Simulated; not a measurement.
**Simulated STM of Fe monolayer on V(110), started antiferromagnetic**

Aim: Tersoff-Hamann images and vacuum spectra of Fe monolayer on V(110), started antiferromagnetic.

Method: plane-wave DFT, PBE, built-in PAW, in the first sound run; inputs show where later runs differ.

In doubt: warnings of the run leave room for a lower electronic state, so energies may not be the lowest and differences between runs may mislead.

## 1. Starting point

The cell holds 10 atoms: 8 V and 2 Fe. Cell: a = 4.271 Å, b = 3.020 Å, c = 25.366 Å, α = 90.0°, β = 90.0°, γ = 90.0°. Vacuum lies along c.

Structure file:

```cif
data_structure
_symmetry_space_group_name_H-M 'P 1'
_symmetry_Int_Tables_number 1
_cell_length_a 4.2709
_cell_length_b 3.0200
_cell_length_c 25.3660
_cell_angle_alpha 90.000
_cell_angle_beta 90.000
_cell_angle_gamma 90.000
_cell_volume 327.18
loop_
_atom_site_label
_atom_site_type_symbol
_atom_site_fract_x
_atom_site_fract_y
_atom_site_fract_z
_atom_site_occupancy
V1 V 0.00000 0.00000 0.33509 1
V2 V 0.50000 0.50000 0.33509 1
V3 V 0.00000 0.50000 0.41928 1
V4 V 0.50000 0.00000 0.41928 1
V5 V 0.00000 0.00000 0.50347 1
V6 V 0.50000 0.50000 0.50347 1
V7 V 0.00000 0.50000 0.58765 1
V8 V 0.50000 0.00000 0.58765 1
Fe9 Fe 0.00000 0.00000 0.66491 1
Fe10 Fe 0.50000 0.50000 0.66491 1
```

## 2. Relaxing the slab

The structure is relaxed first, because levels and dipoles at a surface follow the positions of the outer atoms.

The input, input.yaml:

```yaml
crystal:
  lattice:
    - [4.2709249584, 0.0, 0.0]
    - [0.0, 3.02, 0.0]
    - [0.0, 0.0, 25.3659883008]
  atoms:
    - { symbol: V, position: [0.0, 0.0, 0.3350943752] }
    - { symbol: V, position: [0.5, 0.5, 0.3350943752] }
    - { symbol: V, position: [0.0, 0.5, 0.4192804299] }
    - { symbol: V, position: [0.5, 0.0, 0.4192804299] }
    - { symbol: V, position: [0.0, 0.0, 0.5034664846] }
    - { symbol: V, position: [0.5, 0.5, 0.5034664846] }
    - { symbol: V, position: [0.0, 0.5, 0.5876525393] }
    - { symbol: V, position: [0.5, 0.0, 0.5876525393] }
    - { symbol: Fe, position: [0.0, 0.0, 0.6649056248], spin: 3.0 }
    - { symbol: Fe, position: [0.5, 0.5, 0.6649056248], spin: -3.0 }
magnetization:
  spin_polarized: true
kpoints:
  mp_grid: { grid: [7, 9, 1] }
hamiltonian:
  xc: pbe
scf:
  occupations: { method: fermi_dirac, width: 0.1 }
  convergence: { dr2_threshold: 1.0e-08 }
efield:
  axis: 3
  dipole_correction: true
  ramp_position: 0.97
  ramp_width: 0.06
relax:
  f_tol: 0.015
  max_steps: 90
  constraints: [{ sites: [0, 1, 2, 3] }]
output:
  write_potential: true
  write_density: true
  volumetric_format: npy
```

Started as:

```console
$ dft run input.yaml --threads 4 --pin off --max-ram 6144MiB --backend cpu --events-out ev --progress --plain --runs-dir out
```

Numbers of over 12 decimals in the logs are rounded to 6 here.

The program printed:

```text
Engine: dft, aarch64-unknown-linux-gnu
Pseudopotentials: kind: paw
Pseudopotential: V, paw, valence charge 13, recommended cutoff 420 eV (normal), V.paw
Pseudopotential: Fe, paw, valence charge 16, recommended cutoff 420 eV (normal), Fe.paw
Functional definition: PBE
  parameter kappa = 0.804
  parameter beta = 0.066725
  exchange = pbe_x(kappa = kappa, mu = beta*pi^2/3)
  correlation = pbe_c(beta = beta)
Crystal: 10 atoms, lattice volume = 327.175 Å³
Basis set: ecut = 420 eV, 6325 PW (Γ), exchange–correlation on 60×48×360 points (8 copies of the dense FFT grid, shifted against one another)
Bands: 86, of which v1, the nominal top of the filled ones, is band 68 counted from 1 (67 counted from 0)
Symmetry: 4 space group operations
k-points: 20 of 63
Non-local potential: V, projectors of the file, l = 0: 3, l = 1: 2, l = 2: 3, l = 3: 1
Non-local potential: Fe, projectors of the file, l = 0: 3, l = 1: 2, l = 2: 3, l = 3: 1
PAW form: soft (Blöchl's): semilocal exchange-correlation on the pseudo side does not see the compensation charge
PAW one-centre angular grid: V, 590 points (default); XC on 64 Gauss nodes
PAW one-centre angular grid: Fe, 590 points (default); XC on 64 Gauss nodes
Initial density: superposition of atomic densities (neutral atoms: chi_scale 0, normalization atom)
Starting moments: Σ|m| = 6 μB on 2 of 10 sites
Initial wavefunctions: pseudopotential atomic-orbital guess
Functional: x = pbe(κ = 0.804, μ = 0.219515), c = pbe(β = 0.066725)
SCF iter   1: F=—  HF=-32266.520125 eV  |F-HF|=—  |Δ(HF+E_count)|=         —  Δρ=4.10e-2 (↑4.10e-2 ↓4.10e-2)  dr2=2.08e2  dr2_m=2.09e-1  M=0.000 μB ∫|m|=6.660 μB  β_m=0.30  ethr=3.10e-3  p=-0.000 e·Å  D=-3.13e-8 V/Å  ΔV_dip=0.00 eV  dr2_dipole=2.64e-1  V_vac-E_F(+/−)=8.98/8.98 eV  ⟨swp⟩=9.0  Hψ=15932  notcnv=0
Mixer restart at iter 1: flushing history
efield: sawtooth ramp at fractional position 0.9700 (set: `efield.ramp_position`, or a place that a band, a saddle search or an elastic batch's reference lends), width 0.0600; the density the first Hamiltonian is built on has a dipole p = -0.000 e·Å; the dipole correction subtracts the counter field D = -3.13e-8 V/Å, which shifts the + side's vacuum level by +0.00 eV against the − side's; the planar-averaged density in the ramp window peaks in size at 1.4e-5 e/Å³
preconditioner: auto → LDOS  [metal: Δε(μ)=0.015 eV  Ē_g=3.664 eV  σ=0.100 eV  W_gap=0.04  n_scr=66 (ndim 8)  ℏωp=15.4 eV  f_vac=0.517  D(μ)=9.00/eV (n_scr^D=58)]
spin=Collinear: LDOS preconditioning applied to the charge; magnetization (m = ρ↑ − ρ↓) channel mixes plain (no charge-response kernel on spin).
SCF iter   2: F=—  HF=-32258.145031 eV  |F-HF|=—  |Δ(HF+E_count)|=    8.38e0  Δρ=2.38e-2 (↑2.38e-2 ↓2.38e-2)  dr2=5.95e1  dr2_m=1.10e-1  M=-0.000 μB ∫|m|=6.705 μB  β_m=0.39  ethr=3.10e-3  p=-0.020 e·Å  D=-1.13e-2 V/Å  ΔV_dip=0.29 eV  dr2_dipole=1.73e0  V_vac-E_F(+/−)=6.85/6.57 eV  ⟨swp⟩=4.1  Hψ=8324  notcnv=0
density mixer auto → msr1: a metal under ldos (density of states about μ 3.02 of a free-electron gas's, 66 screened modes)
SCF iter   3: F=—  HF=-32256.408114 eV  |F-HF|=—  |Δ(HF+E_count)|=    1.74e0  Δρ=1.12e-2 (↑1.12e-2 ↓1.12e-2)  dr2=1.21e1  dr2_m=9.03e-2  M=0.000 μB ∫|m|=6.618 μB  β_m=0.46  ethr=3.10e-3  p=-0.011 e·Å  D=-6.25e-3 V/Å  ΔV_dip=0.16 eV  dr2_dipole=6.52e0  V_vac-E_F(+/−)=4.70/4.54 eV  ⟨swp⟩=4.1  Hψ=7357  notcnv=0
SCF iter   4: F=—  HF=-32256.371175 eV  |F-HF|=—  |Δ(HF+E_count)|=   3.69e-2  Δρ=6.57e-3 (↑6.57e-3 ↓6.53e-3)  dr2=2.86e0  dr2_m=5.96e-2  M=0.001 μB ∫|m|=6.611 μB  β_m=0.55  ethr=3.10e-3  p=0.016 e·Å  D=8.70e-3 V/Å  ΔV_dip=-0.22 eV  dr2_dipole=1.35e0  V_vac-E_F(+/−)=4.87/5.09 eV  ⟨swp⟩=2.2  Hψ=3842  notcnv=0
SCF iter   5: F=—  HF=-32256.455528 eV  |F-HF|=—  |Δ(HF+E_count)|=   8.44e-2  Δρ=4.78e-3 (↑4.78e-3 ↓4.78e-3)  dr2=5.62e-1  dr2_m=5.26e-2  M=0.001 μB ∫|m|=6.519 μB  β_m=0.72  ethr=2.10e-3  p=0.045 e·Å  D=2.50e-2 V/Å  ΔV_dip=-0.63 eV  dr2_dipole=1.37e-1  V_vac-E_F(+/−)=4.48/5.11 eV  ⟨swp⟩=2.7  Hψ=4484  notcnv=0
SCF iter   6: F=—  HF=-32256.481858 eV  |F-HF|=—  |Δ(HF+E_count)|=   2.63e-2  Δρ=3.53e-3 (↑3.51e-3 ↓3.53e-3)  dr2=6.95e-2  dr2_m=1.71e-2  M=0.001 μB ∫|m|=6.468 μB  β_m=0.76  ethr=4.13e-4  p=0.037 e·Å  D=2.05e-2 V/Å  ΔV_dip=-0.52 eV  dr2_dipole=1.64e-3  V_vac-E_F(+/−)=4.36/4.88 eV  ⟨swp⟩=2.4  Hψ=5389  notcnv=0
SCF iter   7: F=—  HF=-32256.521148 eV  |F-HF|=—  |Δ(HF+E_count)|=         —  Δρ=3.69e-3 (↑3.69e-3 ↓3.66e-3)  dr2=1.90e-1  dr2_m=2.57e-2  M=0.000 μB ∫|m|=6.290 μB  β_m=0.76  ethr=5.11e-5  p=0.032 e·Å  D=1.75e-2 V/Å  ΔV_dip=-0.44 eV  dr2_dipole=6.04e-4  V_vac-E_F(+/−)=4.16/4.60 eV  ⟨swp⟩=3.1  Hψ=7782  notcnv=0
SCF iter   8: F=—  HF=-32256.508993 eV  |F-HF|=—  |Δ(HF+E_count)|=   1.22e-2  Δρ=1.65e-3 (↑1.65e-3 ↓1.61e-3)  dr2=2.61e-1  dr2_m=1.55e-3  M=-0.000 μB ∫|m|=6.272 μB  β_m=0.63  ethr=5.11e-5  p=0.027 e·Å  D=1.49e-2 V/Å  ΔV_dip=-0.38 eV  dr2_dipole=5.65e-2  V_vac-E_F(+/−)=4.16/4.54 eV  ⟨swp⟩=2.1  Hψ=5207  notcnv=0
SCF iter   9: F=—  HF=-32256.499690 eV  |F-HF|=—  |Δ(HF+E_count)|=   9.30e-3  Δρ=9.84e-4 (↑9.84e-4 ↓9.83e-4)  dr2=7.09e-2  dr2_m=1.45e-3  M=-0.000 μB ∫|m|=6.296 μB  β_m=0.58  ethr=5.11e-5  p=0.030 e·Å  D=1.64e-2 V/Å  ΔV_dip=-0.42 eV  dr2_dipole=2.50e-2  V_vac-E_F(+/−)=4.26/4.67 eV  ⟨swp⟩=2.0  Hψ=4632  notcnv=0
SCF iter  10: F=—  HF=-32256.499121 eV  |F-HF|=—  |Δ(HF+E_count)|=   5.69e-4  Δρ=3.73e-4 (↑3.70e-4 ↓3.73e-4)  dr2=1.03e-2  dr2_m=1.25e-4  M=0.000 μB ∫|m|=6.296 μB  β_m=0.65  ethr=5.11e-5  p=0.032 e·Å  D=1.79e-2 V/Å  ΔV_dip=-0.45 eV  dr2_dipole=3.10e-3  V_vac-E_F(+/−)=4.31/4.76 eV  ⟨swp⟩=1.0  Hψ=3440  notcnv=0
SCF iter  11: F=—  HF=-32256.499330 eV  |F-HF|=—  |Δ(HF+E_count)|=   2.09e-4  Δρ=2.18e-4 (↑2.18e-4 ↓2.18e-4)  dr2=2.93e-3  dr2_m=3.16e-5  M=0.000 μB ∫|m|=6.292 μB  β_m=0.78  ethr=7.55e-6  p=0.033 e·Å  D=1.83e-2 V/Å  ΔV_dip=-0.46 eV  dr2_dipole=9.27e-4  V_vac-E_F(+/−)=4.31/4.78 eV  ⟨swp⟩=2.0  Hψ=4344  notcnv=0
SCF iter  12: F=—  HF=-32256.499591 eV  |F-HF|=—  |Δ(HF+E_count)|=   2.61e-4  Δρ=1.43e-4 (↑1.43e-4 ↓1.40e-4)  dr2=3.61e-4  dr2_m=3.40e-5  M=-0.000 μB ∫|m|=6.286 μB  β_m=0.71  ethr=2.15e-6  p=0.033 e·Å  D=1.84e-2 V/Å  ΔV_dip=-0.47 eV  dr2_dipole=2.38e-5  V_vac-E_F(+/−)=4.32/4.78 eV  ⟨swp⟩=2.2  Hψ=4591  notcnv=0
SCF iter  13: F=—  HF=-32256.499573 eV  |F-HF|=—  |Δ(HF+E_count)|=   1.79e-5  Δρ=4.58e-5 (↑4.47e-5 ↓4.58e-5)  dr2=2.49e-5  dr2_m=3.37e-6  M=0.000 μB ∫|m|=6.284 μB  β_m=0.73  ethr=2.65e-7  p=0.033 e·Å  D=1.83e-2 V/Å  ΔV_dip=-0.46 eV  dr2_dipole=6.90e-6  V_vac-E_F(+/−)=4.31/4.77 eV  ⟨swp⟩=2.0  Hψ=4606  notcnv=0
[...]
SCF iter   8: F=—  HF=-32256.646105 eV  |F-HF|=—  |Δ(HF+E_count)|=   1.62e-9  Δρ=3.41e-6 (↑3.41e-6 ↓3.33e-6)  dr2=3.40e-7  dr2_m=2.71e-8  M=0.000 μB ∫|m|=5.842 μB  β_m=0.65  ethr=5.83e-10  p=0.039 e·Å  D=2.15e-2 V/Å  ΔV_dip=-0.55 eV  dr2_dipole=1.67e-7  V_vac-E_F(+/−)=4.25/4.79 eV  ⟨swp⟩=2.0  Hψ=4583  notcnv=0
SCF iter   9: F=—  HF=-32256.646105 eV  |F-HF|=—  |Δ(HF+E_count)|=   3.53e-8  Δρ=2.41e-6 (↑2.41e-6 ↓2.40e-6)  dr2=1.99e-8  dr2_m=1.52e-8  M=-0.000 μB ∫|m|=5.842 μB  β_m=0.82  ethr=2.50e-10  p=0.039 e·Å  D=2.15e-2 V/Å  ΔV_dip=-0.55 eV  dr2_dipole=3.80e-9  V_vac-E_F(+/−)=4.25/4.79 eV  ⟨swp⟩=2.0  Hψ=4661  notcnv=0
SCF iter  10: F=—  HF=-32256.646105 eV  |F-HF|=—  |Δ(HF+E_count)|=   1.81e-8  Δρ=2.15e-6 (↑2.15e-6 ↓2.07e-6)  dr2=2.62e-8  dr2_m=1.10e-8  M=-0.000 μB ∫|m|=5.842 μB  β_m=0.82  ethr=1.46e-11  p=0.039 e·Å  D=2.15e-2 V/Å  ΔV_dip=-0.55 eV  dr2_dipole=9.22e-9  V_vac-E_F(+/−)=4.25/4.79 eV  ⟨swp⟩=3.2  Hψ=6363  notcnv=0
SCF iter  11: F=—  HF=-32256.646105 eV  |F-HF|=—  |Δ(HF+E_count)|=   2.39e-8  Δρ=3.14e-6 (↑2.98e-6 ↓3.14e-6)  dr2=5.65e-8  dr2_m=1.55e-8  M=-0.000 μB ∫|m|=5.843 μB  β_m=0.69  ethr=1.46e-11  p=0.039 e·Å  D=2.15e-2 V/Å  ΔV_dip=-0.55 eV  dr2_dipole=7.84e-10  V_vac-E_F(+/−)=4.25/4.79 eV  ⟨swp⟩=2.6  Hψ=6229  notcnv=0
SCF iter  12: F=—  HF=-32256.646105 eV  |F-HF|=—  |Δ(HF+E_count)|=   7.06e-9  Δρ=2.51e-6 (↑2.13e-6 ↓2.51e-6)  dr2=4.09e-8  dr2_m=8.20e-9  M=-0.000 μB ∫|m|=5.844 μB  β_m=0.61  ethr=1.46e-11  p=0.039 e·Å  D=2.15e-2 V/Å  ΔV_dip=-0.55 eV  dr2_dipole=7.38e-9  V_vac-E_F(+/−)=4.25/4.79 eV  ⟨swp⟩=3.4  Hψ=6975  notcnv=0
SCF iter  13: F=—  HF=-32256.646105 eV  |F-HF|=—  |Δ(HF+E_count)|=   3.50e-9  Δρ=1.27e-6 (↑1.27e-6 ↓1.21e-6)  dr2=2.93e-9  dr2_m=3.79e-9  M=-0.000 μB ∫|m|=5.844 μB  β_m=0.76  ethr=1.46e-11  p=0.039 e·Å  D=2.15e-2 V/Å  ΔV_dip=-0.55 eV  dr2_dipole=2.74e-10  V_vac-E_F(+/−)=4.25/4.79 eV  ⟨swp⟩=2.1  Hψ=6415  notcnv=0
SCF iter  14: F=-32256.646105 eV  HF=-32256.646105 eV  |F-HF|=1.38e-9  |Δ(HF+E_count)|=   1.05e-8  Δρ=8.55e-7 (↑8.38e-7 ↓8.55e-7)  dr2=1.70e-9  dr2_m=1.81e-9  M=-0.000 μB ∫|m|=5.844 μB  ethr=2.16e-12  p=0.039 e·Å  D=2.15e-2 V/Å  ΔV_dip=-0.55 eV  dr2_dipole=4.15e-11  V_vac-E_F(+/−)=4.25/4.79 eV  ⟨swp⟩=6.1  Hψ=21240  notcnv=0
SCF 5 converged in 14 iterations: F = -32256.646105 eV  dr2 = 1.70e-9
relax step   5: F+E_penalty+E_count = -32256.64610546 eV  Δ(F+E_penalty+E_count) = -2.783e-4 eV  max|allowed force component| = 5.121e-4 eV/Å  Δτ_max = 0.0089 Å  (14 SCF iters, accepted)
NSCF: frozen V_eff on 20 k-points
the band table was solved once a step of the walk had ended and its energy, with any forces and stress, was formed, with the checks that follow a solve (14688 applications of the Hamiltonian). They found nothing against the state; the energy, forces and stress were not computed again (output.eigenvalues in the input reference)
WARN: The output density's exchange-correlation potential varies sharply where the density is thin. Do not read a vacuum level from v_tot or v_xc, or from such a field of the output density. On a cell that repeats whose density bears no net charge and no dipole along the vacuum's axis use v_es (v_loc + v_h of the components); under efield.dipole_correction with no amplitude use v_es + v_field, which holds any externa [...]
WARN: an SCF from ferromagnetic starting moments (0.00, 0.00, 0.00, 0.00, 0.00, 0.00, 0.00, 0.00, -3.00, -3.00 Bohr magnetons, atom by atom) was not made, by what the run has read of turns of its moments that order reads lower: the deck asks for what bars it, or types moments that do (magnetization.spin_polarized, in the input reference, names some of the keys), or the run goes by scf.lower_state_search: light, the default, which as a rule tries one only behind a close that has lost an order of both signs, or on which an open d or half-filled 4f shell of a PAW file has lost a moment that was set nearer to Hund's than to what is left; [rest of the remark cut]
SCF converged after 14 iterations
Magnetization: -0.0000 μB (68.0000 up, 68.0000 down)
Absolute magnetization: 5.8445 μB (∫|ρ↑−ρ↓|, with the PAW one-centre terms)
Spin contamination: 1.9060 ħ² per cell (⟨S²⟩ above its minimum at these occupations)
Per-site moments (μB) at R_I (Å): [(-0.059602, 1.078851), (0.059602, 1.078851), (0.032029, 1.056363), (-0.032029, 1.056363), (0.121101, 1.056363), (-0.121101, 1.056363), (-0.428748, 0.967540), (0.428753, 0.967540), (1.972865, 0.967540), (-1.972888, 0.967540)]
Free energy (F): -32256.646105 eV
Harris-Foulkes:  -32256.646105 eV  (|F-HF|=1.38e-9)
Internal energy: -32256.139348 eV  (E = F + TS)
E sigma→0 (E₀):  -32256.392727 eV
Entropy (-TS):   -0.506758 eV (-50.676 meV/atom)
Fermi energy:    4.203711 eV
Dipole field:    D = 0.021498 V/Å  (p = 0.038870 e·Å, saw-weighted, corrected)
Work function:   Φ+ = 4.2458 eV   Φ− = 4.7911 eV
Levels:          The Fermi level and band energies are counted from a zero that moves with the ramp; work functions are not
--- Per-component energies (eV) ---
  E_band       = -3337.108186
  E_kinetic    = 3384.565452
  E_local      = -206577.946088  (includes V_loc(G=0)·N_el)
  E_nonlocal   = 78.300471
  E_hartree    = 101791.656905
  E_xc         = -1273.209611
  E_vxc        = -1618.143016  (∫ρ·V_xc dr)
  E_paw        = -11638.035849  (= ΣΔE_a)
  E_vpaw       = -2186.755739  (= ΣTr[D̂ρ^β])
  E_aug_tail   = 0.003803  (compensation charges beyond the density's cutoff)
  E_efield     = 0.000418  (sawtooth field / dipole correction)
  E_vefield    = -0.450000  (∫n·V_field dr)
  E_ewald      = 81978.525152
  E_smearing   = -0.506758  (= −TS)
  E_closure    = -0.000000  (closes the sum)
  Σ components = -32256.646105   (vs F -32256.646105, Δ=0.00e0)
--- Forces (eV/Å), atoms counted from 1 ---
  atom   1  V      0.00000000     0.00000000     0.49833422
  atom   2  V      0.00000000     0.00000000     0.49833351
  atom   3  V     -0.00000000     0.00000000    -0.49840522
  atom   4  V     -0.00000000     0.00000000    -0.49840615
  atom   5  V      0.00000000     0.00000000     0.00001980
  atom   6  V      0.00000000     0.00000000     0.00002754
  atom   7  V     -0.00000000     0.00000000    -0.00045613
  atom   8  V     -0.00000000     0.00000000    -0.00047836
  atom   9  Fe     0.00000000     0.00000000     0.00051209
  atom  10  Fe     0.00000000     0.00000000     0.00051126
  max |Σ_I F_I| component: 7.44e-6 eV/Å
--- Band table (eV; the first three rows and the last of 40) ---
  k-point 0 ↑: bands = [... 64 lower, 4.3124, 4.4116, 4.4281, 4.5694, 4.6287, 4.7094, 4.8571, 5.1264, ... 14 higher]
  k-point 1 ↑: bands = [... 64 lower, 4.2025, 4.2174, 4.3511, 4.3740, 4.5124, 4.6612, 4.7530, 4.8117, ... 14 higher]
  k-point 2 ↑: bands = [... 64 lower, 3.7626, 3.8326, 4.0632, 4.1678, 4.3207, 4.3989, 4.5822, 4.6551, ... 14 higher]
  k-point 19 ↓: bands = [... 64 lower, 3.8860, 4.1799, 4.3336, 4.3540, 4.5222, 4.5916, 4.8130, 5.0476, ... 14 higher]
--- Relaxed structure (5 steps of the walk, 5 accepted, 0 SCFs on fresh bases) ---
  F+E_penalty+E_count = -32256.64610546 eV   max|allowed force component| = 5.121e-4 eV/Å
  atoms:
    - { symbol: V, position: [0.0, 0.0, 0.3350943752] }
    - { symbol: V, position: [0.5, 0.5, 0.3350943752] }
    - { symbol: V, position: [0.0, 0.5, 0.419280] }
    - { symbol: V, position: [0.5, 0.0, 0.419280] }
    - { symbol: V, position: [-2.6174659489668606e-18, 0.0, 0.500820] }
    - { symbol: V, position: [0.5, 0.5, 0.500820] }
    - { symbol: V, position: [-2.6678605141983757e-18, 0.5, 0.584955] }
    - { symbol: V, position: [0.5, 0.0, 0.584955] }
    - { symbol: Fe, position: [-9.09158120201798e-18, 0.0, 0.655714] }
    - { symbol: Fe, position: [0.5, 0.5, 0.655714] }
```

The job ended after 5.9 min (4 threads of Arm Neoverse V1, shared host; peak memory 1.5 GiB; 23 min of CPU time).

The steps of the relaxation:

| step | energy less that of the first step (eV) | largest force component (eV/Å) |
| --- | --- | --- |
| 1 | 0.0000 | 0.7279 |
| 2 | -0.1040 | 0.4389 |
| 3 | -0.1459 | 0.0585 |
| 4 | -0.1463 | 0.0274 |
| 5 | -0.1465 | 0.0005 |

The run keeps the 4 symmetry operations that it works with, so distortions that break them were not tested.

The atoms that moved most (Å):

| atom | dx | dy | dz | length |
| --- | --- | --- | --- | --- |
| Fe9 | 0.000 | 0.000 | -0.233 | 0.233 |
| Fe10 | 0.000 | 0.000 | -0.233 | 0.233 |
| V7 | 0.000 | 0.000 | -0.068 | 0.068 |
| V8 | 0.000 | 0.000 | -0.068 | 0.068 |
| V5 | 0.000 | 0.000 | -0.067 | 0.067 |
| V6 | 0.000 | 0.000 | -0.067 | 0.067 |

This step gave:

| Item | Value |
| --- | --- |
| energy at zero smearing | -32256.3927 eV |
| work function, upper face | 4.246 eV |
| work function, lower face | 4.791 eV |
| dipole along the normal | 0.03887 e·Å |
| step between the vacuum levels | -0.5453 eV |

Site moment by atom:

| atom | site moment (μB) |
| --- | --- |
| V1 | -0.06 |
| V2 | 0.06 |
| V3 | 0.03 |
| V4 | -0.03 |
| V5 | 0.12 |
| V6 | -0.12 |
| V7 | -0.43 |
| V8 | 0.43 |
| Fe9 | 1.97 |
| Fe10 | -1.97 |

The relaxation took 5 steps and lowered the energy by 0.15 eV; the largest force on the free atoms ends at 5.1e-4 eV/Å.

The work function of the upper face is 4.25 eV.

(Continued in part 2 of 3.)

[Logs are printed without paths, hosts, clocks, repeated set-up lines and the standing remarks that a program may print on its own settings, such as how far it seeks lower states.]

[Hosts, paths, dates, database ids (printed as entryN), source tags and the programs' standing remarks are cut or masked in the printed files.]
